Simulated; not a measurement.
# Sn (I4_1/amd): lattice stability ahead of a resistivity run, part 2 of 3

The plan: relax Sn (I4_1/amd), check its phonons, and, if the lattice is stable, compute its Eliashberg function and ρ(T).

DFT PBE, scalar-relativistic, plane waves, PAW.

So far. Step 2 (Relaxation): The largest force is now zero by symmetry and the largest stress component 0.0060 GPa. Step 3 (Relaxing tightly for phonons): The largest force is now zero by symmetry and the largest stress component 0.0016 GPa, small enough for phonons. The relaxed cell has a = 5.972, c = 3.188 Å (conventional setting).

### 4. Phonons: q 2×2×2, k 6×6×6

Before any scattering is computed, the phonons show whether the structure is a minimum.

Input file input.yaml:

```yaml
crystal:
  lattice:
    - [-2.9857667292, 2.9857667292, 1.5941619395]
    - [2.9857667292, -2.9857667292, 1.5941619395]
    - [2.9857667292, 2.9857667292, -1.5941619395]
  atoms:
    - { symbol: Sn, position: [0.75, 0.25, 0.5] }
    - { symbol: Sn, position: [0.0, 0.0, 0.0] }
kpoints:
  mp_grid: { grid: [6, 6, 6] }
hamiltonian:
  xc: pbe
scf:
  occupations: { method: methfessel_paxton, width: 0.2 }
output:
  eigenvalues: true
phonons:
  method: dfpt
  qmesh: [2, 2, 2]
  temperatures: { t_max: 1000, t_step: 50 }
  qpath:
    path:
      - [[0.0, 0.0, 0.0], [0.0, 0.0, 0.5], [-0.5, 0.5, 0.5], [0.0, 0.0, 0.0], [0.32126776, 0.32126776, -0.32126776]]
      - [[-0.32126776, 0.67873224, 0.32126776], [-0.5, 0.5, 0.5]]
      - [[0.0, 0.0, 0.5], [0.25, 0.25, 0.25], [0.0, 0.5, 0.0], [0.0, 0.0, 0.0]]
    npoints: 10
```

Launch:

```bash
$ dft run input.yaml --threads 4 --pin off --max-ram 10240MiB --backend cpu --events-out ev --progress --plain --runs-dir out
```

Numbers of over 12 decimals in the logs are rounded to 6 here.

The log of the run:

```text
[...]
Crystal: 2 atoms, lattice volume = 56.847 Å³
Basis set: ecut = 420 eV, 1113 PW (Γ), exchange–correlation on 64×64×64 points (8 copies of the dense FFT grid, shifted against one another)
Bands: 18, of which v1, the nominal top of the filled ones, is band 14 counted from 1 (13 counted from 0)
Symmetry: 16 space group operations
k-points: 30 of 216
[...]
SCF iter   1: F=—  HF=-12048.332163 eV  |F-HF|=—  |Δ(HF+E_count)|=         —  Δρ=9.39e-4  dr2=3.62e-4  ethr=1.77e-3  ⟨swp⟩=5.6  Hψ=2598  notcnv=0
[...]
SCF iter   9: F=-12048.330954 eV  HF=-12048.330954 eV  |F-HF|=7.28e-12  |Δ(HF+E_count)|=  1.00e-10  S|Δr|=    0.00e0  Δρ=2.43e-8  dr2=2.73e-13  ethr=1.00e-12  ⟨swp⟩=4.6  Hψ=2632  notcnv=0
SCF 1 converged in 9 iterations: F = -12048.330954 eV  dr2 = 2.73e-13
[...]
NSCF: frozen V_eff on 30 k-points
[...]
DFPT response loops at q = (0, 0, 0) (fractional): preconditioner auto → Kerker (q_TF=auto, 2.425 Å⁻¹) (partly filled bands, converged f_vac=0.000); β = 1.00, the filter's whole step (`scf.mixing.beta` (0.50) is not read by the response loops under this deck's `scf.mixing.preconditioner`; to damp them name `kerker` or `kerker_dos`, under which they read `scf.mixing.beta`, and type it under 1.00, their step now; both keys bind the ground state too); Broyden in place of MSR1
[...]
SCF converged after 9 iterations
Stability not checked: this state was not tested for a lower state beside it, because cold or Methfessel-Paxton smearing, or corrected tetrahedra, fill the levels in a way that the test cannot read (fill_not_monotonic; see scf.lower_state_search)
Free energy (F): -12048.330954 eV
[...]
Internal energy: -12048.327906 eV  (E = F + TS)
E sigma→0 (E₀):  -12048.330192 eV
Entropy (-TS):   -0.003049 eV (-1.524 meV/atom)
Fermi energy:    10.159622 eV
Step filling:    the computed levels leave a gap of 0.0408 eV = 0.2 smearing widths at the electron count; against every level under it full and every level over it empty, smearing changes F+E_penalty+E_count by -0.746 meV and its σ→0 estimate by +0.016 meV
[...]
--- Band table (eV; the first three rows and the last of 30) ---
  k-point 0: bands = [... 10 lower, -0.7394, 6.0955, 8.1351, 8.1351, 13.0388, 15.8954, 15.8954, 16.8887]
  k-point 1: bands = [... 10 lower, -0.5030, 4.8040, 8.4153, 9.0297, 14.0980, 14.3751, 14.7592, 16.7339]
  k-point 2: bands = [... 10 lower, 0.2043, 2.9526, 9.2405, 10.1497, 12.3275, 12.9660, 16.3307, 16.4146]
  k-point 29: bands = [... 10 lower, 2.5415, 2.5415, 5.5003, 5.5003, 15.3016, 15.3016, 18.7502, 18.7502]
--- Phonons (Γ-DFPT): 2 representative perturbations + reference (Σ response iterations 6) ---
  ASR residual: 2.564e-5 → 0.000e0 eV/Å²; symmetrization residual: 3.610e-12 eV/Å²
  ASR residual per site (eV/Å²): 2.56e-5 2.56e-5
  Γ frequencies (cm⁻¹): 0.00 0.00 0.00 22.71 108.72 108.72
--- Phonons (arbitrary-q DFPT): 4 irreducible q on the 2×2×2 mesh ---
  q = [0.0000, 0.0000, 0.0000] (star 1, of the zone-centre solve; hermiticity 1.10e-12, symmetrization 1.40e-12): -0.00 0.00 0.00 22.71 108.72 108.72
  q = [0.0000, 0.0000, -0.5000] (star 2, 2 solved perturbations in 114 linear systems a pass and spin channel, the states on 68 of 216 k-point pairs; hermiticity 1.75e-6, symmetrization 1.48e-7): 21.24 21.24 92.51 92.51 101.11 101.11
  q = [0.0000, -0.5000, 0.0000] (star 4, 3 solved perturbations on 68 of 216 k-point pairs; hermiticity 1.66e-6, symmetrization 7.59e-7): 26.81 66.21 70.07 110.29 111.27 117.65
[...]
sum rule: each row above includes the acoustic sum rule's correction from the zone centre's row sums; it moved no ω² by more than (0.24 cm⁻¹)²
  mesh force constants: q→R imaginary residual 1.20e-17; ASR residual 2.564e-5 → 0.000e0 eV/Å²; symmetrization residual 3.109e-15 eV/Å²
  interpolated dispersion: 83 rows × 6 modes
  density of states and harmonic sums: on the 22×22×16 q-mesh, interpolated from the force constants of a 2×2×2 supercell (no non-analytic term)
  largest difference from the sums on the solved wave vectors: F 1.05e-1 eV, S 1.47e-4 and C_V 4.18e-5 eV/K
  zero-point energy: 0.027643 eV/cell   skipped modes (ω ≤ 0): 307, of them read as no rigid motion or as one in doubt: 304 (1.392e-1 modes/cell left out, lowest -27.21 cm⁻¹)   left out of the sums: 2.33e-2 of the cell's modes: C_V's classical limit lies that fraction below 3 k_B per atom; for a crystal, a wire or a layer, F and S can be off by more, and a phonons.interpolated_qmesh denser along its periods is the remedy for the sampling
```

Elapsed: 8.9 s, on 4 threads of Intel Xeon 6975P-C (Granite Rapids), shared host; peak memory 0.64 GiB; 32 s of CPU time.

In the SCF lines HF is the Harris–Foulkes energy and dr2 the Hartree energy of the density residual, in eV; the loop may stop once dr2 is under the threshold and the program's other checks hold. Hψ counts applications of the Hamiltonian.

This step gave:

```
share of imaginary modes in the plain interpolation between solved wavevectors : 0.0224
highest frequency, solved or plainly interpolated                              : 127.3 cm⁻¹
```

Solved on the 2×2×2 mesh alone; all other wavevectors are interpolated. The phonon branches at the labelled points (cm⁻¹):

| point | branch 1 | branch 2 | branch 3 | branch 4 | branch 5 | branch 6 |
| --- | --- | --- | --- | --- | --- | --- |
| Γ | 0 | 0 | 0 | 23 | 109 | 109 |
| halfway | -6 | 17 | 60 | 62 | 106 | 111 |
| X | 21 | 21 | 92 | 92 | 101 | 101 |
| halfway | -16 | -16 | 58 | 58 | 120 | 120 |
| M | -25 | -25 | 16 | 16 | 127 | 127 |
| halfway | -4 | 18 | 32 | 86 | 97 | 122 |
| Γ | 0 | 0 | 0 | 23 | 109 | 109 |
| halfway | -13 | -13 | 87 | 89 | 104 | 104 |
| Z | -15 | -15 | 90 | 92 | 114 | 114 |
| jump to Z0 | -15 | -15 | 90 | 92 | 114 | 114 |
| halfway | 8 | 8 | 49 | 50 | 123 | 123 |
| M | -25 | -25 | 16 | 16 | 127 | 127 |
| jump to X | 21 | 21 | 92 | 92 | 101 | 101 |
| halfway | 58 | 58 | 91 | 91 | 107 | 107 |
| P | 66 | 66 | 87 | 87 | 122 | 122 |
| halfway | 46 | 70 | 73 | 101 | 116 | 123 |
| N | 27 | 66 | 70 | 110 | 111 | 118 |
| halfway | 19 | 39 | 71 | 82 | 103 | 110 |
| Γ | 0 | 0 | 0 | 23 | 109 | 109 |

The phonon branches as a text plot (rows in cm⁻¹; labels by their first letter):

```
    124 |         *******                ****      ****
    118 |        *     * **            **        **  * ***
    111 |****   *          ***       **               ***********
    105 | ******           ** *******         ***     *    *****
     98 |    **         ***       ****       *       *    *
     92 |    * *                 *    *      ****   *      *
     85 |     *         **       *     *         ****
     79 |    *                  *                    *    ***
     73 |   *   *               *       *            *****  **
     66 |   *             *             *        ****  ***
     60 |        *     *       *                *            *
     53 |  *                                   *     *    *   *
     47 |         *   *    *  *          *    *            *  *
     40 | *                   *                       *     *  *
     34 |               *   *                          *     * *
     28 |*         * * * **  *               *          **      *
     21 |   ****     **  * * *            *               *** *
     15 |* * *  *   *   * **              ***                ****
      8 | * *            * **            *                     *
      2 |*                                                      *
     -5 |               *    **
    -11 |***           *       ***     **  *
    -17 |        *    *           *****
    -24 |         ******                    *
         Γ    X     M       Γ        Z|Z   M|X      P   N       Γ
```

Lowest modes at the softest wavevector of the mesh. Modes at q = (0.500, 0.500, 0.500) (negative means imaginary):

| mode | frequency (cm⁻¹) |
| --- | --- |
| 1 | -25.3 |
| 2 | -25.3 |
| 3 | 16.1 |
| 4 | 16.1 |
| 5 | 127.3 |
| 6 | 127.3 |

Displacements in mode 1 (-25.3 cm⁻¹), the largest set to 1, in the home cell:
```
Sn1 0.00 0.00 0.03
Sn2 0.00 0.00 1.00
```

Displacements in mode 6 (127.3 cm⁻¹), the largest set to 1, in the home cell:
```
Sn1  0.00 -1.00  0.00
Sn2  0.00  1.00  0.00
```

Among the solved wavevectors the lowest mode, translations apart, is -25.3 cm⁻¹, imaginary.

### 5. Phonons by linear response: q 2×2×2, k 8×8×8

An imaginary mode on so few k-points may come from the sampling, so the phonons are repeated with another k mesh.

Edit input.yaml of step 4 so:

```diff
@@ -9,3 +9,3 @@
 kpoints:
-  mp_grid: { grid: [6, 6, 6] }
+  mp_grid: { grid: [8, 8, 8] }
 hamiltonian:
```

The mesh is denser.

The log of the run:

```text
[...]
Crystal: 2 atoms, lattice volume = 56.847 Å³
Basis set: ecut = 420 eV, 1113 PW (Γ), exchange–correlation on 64×64×64 points (8 copies of the dense FFT grid, shifted against one another)
Bands: 18, of which v1, the nominal top of the filled ones, is band 14 counted from 1 (13 counted from 0)
Symmetry: 16 space group operations
k-points: 59 of 512
[...]
SCF iter   1: F=—  HF=-12048.321762 eV  |F-HF|=—  |Δ(HF+E_count)|=         —  Δρ=8.59e-4  dr2=3.08e-4  ethr=1.77e-3  ⟨swp⟩=5.4  Hψ=5126  notcnv=0
[...]
SCF iter   9: F=-12048.320569 eV  HF=-12048.320569 eV  |F-HF|=3.64e-12  |Δ(HF+E_count)|=    0.00e0  S|Δr|=    0.00e0  Δρ=2.85e-8  dr2=3.63e-13  ethr=1.00e-12  ⟨swp⟩=6.1  Hψ=4538  notcnv=0
SCF 1 converged in 9 iterations: F = -12048.320569 eV  dr2 = 3.63e-13
[...]
SCF converged after 9 iterations
[...]
Free energy (F): -12048.320569 eV
[...]
Internal energy: -12048.318810 eV  (E = F + TS)
E sigma→0 (E₀):  -12048.320129 eV
Entropy (-TS):   -0.001759 eV (-0.879 meV/atom)
Fermi energy:    10.022014 eV
[...]
--- Band table (eV; the first three rows and the last of 59) ---
  k-point 0: bands = [... 10 lower, -0.7361, 6.1043, 8.1347, 8.1347, 13.0377, 15.8962, 15.8962, 16.8954]
  k-point 1: bands = [... 10 lower, -0.6031, 5.2634, 8.2926, 8.7414, 13.6446, 14.8865, 15.1838, 16.8439]
  k-point 2: bands = [... 10 lower, -0.2045, 3.8680, 8.7615, 9.5956, 13.3318, 13.8566, 15.3004, 16.5229]
  k-point 58: bands = [... 10 lower, 2.5468, 2.5468, 5.4995, 5.4995, 15.3072, 15.3072, 18.7534, 18.7534]
[...]
ASR residual: 3.340e-5 → 0.000e0 eV/Å²; symmetrization residual: 5.480e-12 eV/Å²
  ASR residual per site (eV/Å²): 3.34e-5 3.34e-5
  Γ frequencies (cm⁻¹): 0.00 0.00 0.00 35.53 114.99 114.99
--- Phonons (arbitrary-q DFPT): 4 irreducible q on the 2×2×2 mesh ---
[...]
interpolated dispersion: 83 rows × 6 modes
[...]
```

It took 17 s on 4 threads; peak memory 0.83 GiB; 62 s of CPU time.

Numbers from this step:

- share of imaginary modes in the plain interpolation between solved wavevectors: 0.0197
- highest frequency, solved or plainly interpolated: 121.7 cm⁻¹

Solved on the 2×2×2 mesh alone; all other wavevectors are interpolated. Phonon branches along the path, in cm⁻¹:

| point | branch 1 | branch 2 | branch 3 | branch 4 | branch 5 | branch 6 |
| --- | --- | --- | --- | --- | --- | --- |
| Γ | 0 | 0 | 0 | 36 | 115 | 115 |
| halfway | 16 | 18 | 55 | 65 | 111 | 113 |
| X | 23 | 23 | 94 | 94 | 98 | 98 |
| halfway | 28 | 28 | 62 | 62 | 111 | 111 |
| M | 21 | 21 | 41 | 41 | 114 | 114 |
| halfway | 21 | 32 | 44 | 86 | 88 | 122 |
| Γ | 0 | 0 | 0 | 36 | 115 | 115 |
| halfway | -25 | -25 | 71 | 82 | 112 | 112 |
| Z | -23 | -23 | 79 | 89 | 111 | 111 |
| jump to Z0 | -23 | -23 | 79 | 89 | 111 | 111 |
| halfway | 11 | 11 | 55 | 64 | 113 | 113 |
| M | 21 | 21 | 41 | 41 | 114 | 114 |
| jump to X | 23 | 23 | 94 | 94 | 98 | 98 |
| halfway | 48 | 48 | 92 | 92 | 104 | 104 |
| P | 57 | 57 | 89 | 89 | 114 | 114 |
| halfway | 43 | 60 | 72 | 101 | 107 | 118 |
| N | 31 | 58 | 62 | 103 | 105 | 118 |
| halfway | 21 | 26 | 60 | 76 | 108 | 117 |
| Γ | 0 | 0 | 0 | 36 | 115 | 115 |

The phonon branches as a text plot (rows in cm⁻¹; labels by their first letter):

```
    119 |             *******                        **********
    112 |****    ******    ******************    *****       ****
    106 |   **  *      *  *                     *     *******
    100 |    ***         *                   ***     **  *
     94 |     *                    ***       ****   *     *
     87 |    ***        *         * * **         ****      *
     81 |    *                   *** **              *
     75 |   *   *        *      *      **                   *
     68 |                        *      *             *  *** *
     62 |   *    *     *  *    **        *           ****   *
     56 |  *      *                      *       ****  ***    *
     50 | *           *    *  **          **    *    *       *
     43 |  *       ***  **                ***  *               *
     37 |**          ***  * **                *       *   *   * *
     31 |         *   * **    *                        *** *
     25 |    ***** * ***  **                 *            ***  *
     18 |  ***      *   ** * *            ***               **
     12 |***              ***            *                    ***
      6 |*                  *                                  **
      0 |                                                       *
     -7 |                    *
    -13 |                     *         *
    -19 |                      **      *
    -25 |                        ******
         Γ    X     M       Γ        Z|Z   M|X      P   N       Γ
```

Lowest modes at the softest wavevector of the mesh. Modes at q = (0.500, 0.500, 0.500):

| mode | frequency (cm⁻¹) |
| --- | --- |
| 1 | 21.1 |
| 2 | 21.1 |
| 3 | 40.6 |
| 4 | 40.6 |
| 5 | 113.8 |
| 6 | 113.8 |

Displacements in mode 1 (21.1 cm⁻¹), the largest set to 1, in the home cell:
```
Sn1  0.88  1.00  0.00
Sn2 -0.88  1.00  0.00
```

Displacements in mode 3 (40.6 cm⁻¹), the largest set to 1, in the home cell (x, y, z of the real part, then of the imaginary part):
```
Sn1  0.00  0.00 -0.09  0.00  0.00  0.07
Sn2  0.00  0.00  1.00  0.00  0.00  0.01
```

Phonopy on the run's constants, 21x21x13 mesh, Gaussian sigma 2.0 cm⁻¹. Modes, Sn against wavenumber; read off at these points:

wavenumber (cm⁻¹), modes, Sn (1/cm⁻¹/cell) and a bar:
```
    -35.0      0.000 
    -30.0      0.001 
    -25.0      0.004 #
    -20.0      0.006 #
    -15.0      0.006 #
    -10.0      0.004 #
     -5.0      0.003 #
      0.0      0.001 
      5.0      0.004 #
     10.0      0.008 ##
     15.0      0.016 ####
     20.0      0.027 #######
     25.0      0.051 ############
     30.0      0.062 ###############
     35.0      0.064 ################
     35.8      0.064 ################
     40.0      0.060 ###############
     45.0      0.050 ############
     50.0      0.046 ###########
     55.0      0.044 ###########
     60.0      0.038 #########
     65.0      0.036 #########
     70.0      0.042 ##########
     75.0      0.048 ############
     80.0      0.041 ##########
     85.0      0.034 ########
     90.0      0.038 #########
     95.0      0.061 ###############
    100.0      0.064 ################
    105.0      0.071 #################
    110.0      0.098 ########################
    115.0      0.122 ##############################
    120.0      0.050 ############
    125.0      0.001 
    130.0      0.000
```

No LO-TO term; unit eigenvectors of the mass-weighted matrix. Modes at Γ:

| mode | frequency (cm⁻¹) | symmetry |
| --- | --- | --- |
| 1 | 0.0 | unnamed |
| 2 | 0.0 | unnamed |
| 3 | 0.0 | unnamed |
| 4 | 35.5 | B1g |
| 5 | 115.0 | Eg |
| 6 | 115.0 | Eg |

Displacements in mode 4 (35.5 cm⁻¹), the largest set to 1:
```
Sn1  0.00  0.00  1.00
Sn2  0.00  0.00 -1.00
```

Displacements in mode 6 (115.0 cm⁻¹), the largest set to 1:
```
Sn1  0.00  1.00  0.00
Sn2  0.00 -1.00  0.00
```

Among the solved wavevectors the lowest mode, translations apart, is 21.1 cm⁻¹, so these are real on this k mesh.

### 6. Electron–phonon run: q 2×2×2, k 8×8×8, scattering 12×12×12

Phonons, couplings and the Boltzmann equation in one run.

Edit input.yaml of step 5 so:

```diff
@@ -26 +26,5 @@
     npoints: 10
+  electrical_resistivity:
+    mesh: [12, 12, 12]
+    temperatures: [20.0, 50.0, 80.0, 100.0, 150.0, 200.0, 273.0, 300.0, 400.0, 500.0, 600.0, 800.0]
+  superconductivity: { mesh: [12, 12, 12] }
```

The log of the run:

```text
[the first part of the log is left out]
  E_nonlocal   = -64.896399
  E_hartree    = 1088.165839
  E_xc         = -764.894951
  E_vxc        = -191.725994  (∫ρ·V_xc dr)
  E_paw        = -8271.934108  (= ΣΔE_a)
  E_vpaw       = -709.454300  (= ΣTr[D̂ρ^β])
  E_aug_tail   = -0.000001  (compensation charges beyond the density's cutoff)
  E_ewald      = -2643.119629
  E_smearing   = -0.001759  (= −TS)
  E_closure    = 0.000000  (closes the sum)
  Σ components = -12048.320569   (vs F -12048.320569, Δ=0.00e0)
--- Band table (eV; the first three rows and the last of 59) ---
  k-point 0: bands = ["-11.5250", "-11.4713", "-11.4228", "-11.4163", "-11.2742", "-11.2742", "-11.2661", "-11.2661", "-11.2021", "-11.1063", "-0.7361", "6.1043", "8.1347", "8.1347", "13.0377", "15.8962", "15.8962", "16.8954"]
  k-point 1: bands = ["-11.5137", "-11.4724", "-11.4287", "-11.4074", "-11.2795", "-11.2695", "-11.2639", "-11.2624", "-11.2084", "-11.1174", "-0.6031", "5.2634", "8.2926", "8.7414", "13.6446", "14.8865", "15.1838", "16.8439"]
  k-point 2: bands = ["-11.4813", "-11.4743", "-11.4424", "-11.3825", "-11.2967", "-11.2608", "-11.2589", "-11.2518", "-11.2253", "-11.1463", "-0.2045", "3.8680", "8.7615", "9.5956", "13.3318", "13.8566", "15.3004", "16.5229"]
  k-point 58: bands = ["-11.4784", "-11.4784", "-11.3006", "-11.3006", "-11.2931", "-11.2931", "-11.2721", "-11.2721", "-11.2628", "-11.2628", "2.5468", "2.5468", "5.4995", "5.4995", "15.3072", "15.3072", "18.7534", "18.7534"]
--- Phonons (Γ-DFPT): 2 representative perturbations + reference (Σ response iterations 8) ---
  ASR residual: 3.042e-5 → 0.000e0 eV/Å²; symmetrization residual: 5.480e-12 eV/Å²
  ASR residual per site (eV/Å²): 3.04e-5 3.04e-5
  Γ frequencies (cm⁻¹): 0.00 0.00 0.00 35.53 114.99 114.99
--- Phonons (arbitrary-q DFPT): 4 irreducible q on the 2×2×2 mesh ---
  q = [0.0000, 0.0000, 0.0000] (star 1, of the zone-centre solve; hermiticity 8.79e-13, symmetrization 1.76e-12): -0.00 0.00 0.00 35.53 114.99 114.99
  q = [0.0000, 0.0000, -0.5000] (star 2, 2 solved perturbations in 245 linear systems a pass and spin channel, the states on 150 of 512 k-point pairs; hermiticity 1.12e-7, symmetrization 4.76e-8): 23.20 23.20 93.54 93.54 98.50 98.50
  q = [0.0000, -0.5000, 0.0000] (star 4, 3 solved perturbations on 150 of 512 k-point pairs; hermiticity 1.47e-6, symmetrization 5.49e-7): 30.62 57.81 62.25 103.03 105.10 118.31
  q = [-0.5000, -0.5000, -0.5000] (star 1, 2 solved perturbations in 154 linear systems a pass and spin channel, the states on 95 of 512 k-point pairs; hermiticity 5.45e-7, symmetrization 2.12e-7): 21.11 21.11 40.62 40.62 113.80 113.80
  sum rule: each row above includes the acoustic sum rule's correction from the zone centre's row sums; it moved no ω² by more than (0.26 cm⁻¹)²
  mesh force constants: q→R imaginary residual 1.37e-17; ASR residual 3.042e-5 → 0.000e0 eV/Å²; symmetrization residual 3.109e-15 eV/Å²
  interpolated dispersion: 83 rows × 6 modes
  density of states and harmonic sums: on the 22×22×16 q-mesh, interpolated from the force constants of a 2×2×2 supercell (no non-analytic term)
  largest difference from the sums on the solved wave vectors: F 5.51e-2 eV, S 7.71e-5 and C_V 2.20e-5 eV/K
  zero-point energy: 0.026998 eV/cell   skipped modes (ω ≤ 0): 252, of them read as no rigid motion or as one in doubt: 249 (1.193e-1 modes/cell left out, lowest -28.33 cm⁻¹)   left out of the sums: 2.00e-2 of the cell's modes: C_V's classical limit lies that fraction below 3 k_B per atom; for a crystal, a wire or a layer, F and S can be off by more, and a phonons.interpolated_qmesh denser along its periods is the remedy for the sampling
Error: electrical resistivity: the mode of lowest frequency at the wavevector [0.2500, 0.2500, -0.2500] is imaginary, -28.45 cm⁻¹ (written negative): every mode at the wavevectors of the force constants' own supercell is real, and this one is interpolated between them; take force constants of more repeats (phonons.supercell, under dfpt phonons.qmesh), or, with a block electrical_resistivity or superconductivity, name a file of force constants under which the crystal is stable (phonons.electron_phonon_force_constants)
The harmonic force constants that this run solved are whole in <dir>
```

Wall time 19 s (4 threads); peak memory 0.84 GiB.

The run ended with an error.

The program's message: “electrical resistivity: the mode of lowest frequency at the wavevector [0.2500, 0.2500, -0.2500] is imaginary, -28.45 cm⁻¹ (written negative): every mode at the wavevectors of the force constants' own …”

The run stops because a mode is imaginary on the scattering mesh, where no scattering rate is defined; denser k meshes, other smearings and, between solved wavevectors, finer q meshes show whether the instability is real.

[end of part 2 of 3]

[Logs are printed without paths, hosts, clocks, repeated set-up lines and the standing remarks that a program may print on its own settings, such as how far it seeks lower states.]

[Hosts, paths, dates, database ids (printed as entryN), source tags and the programs' standing remarks are cut or masked in the printed files.]
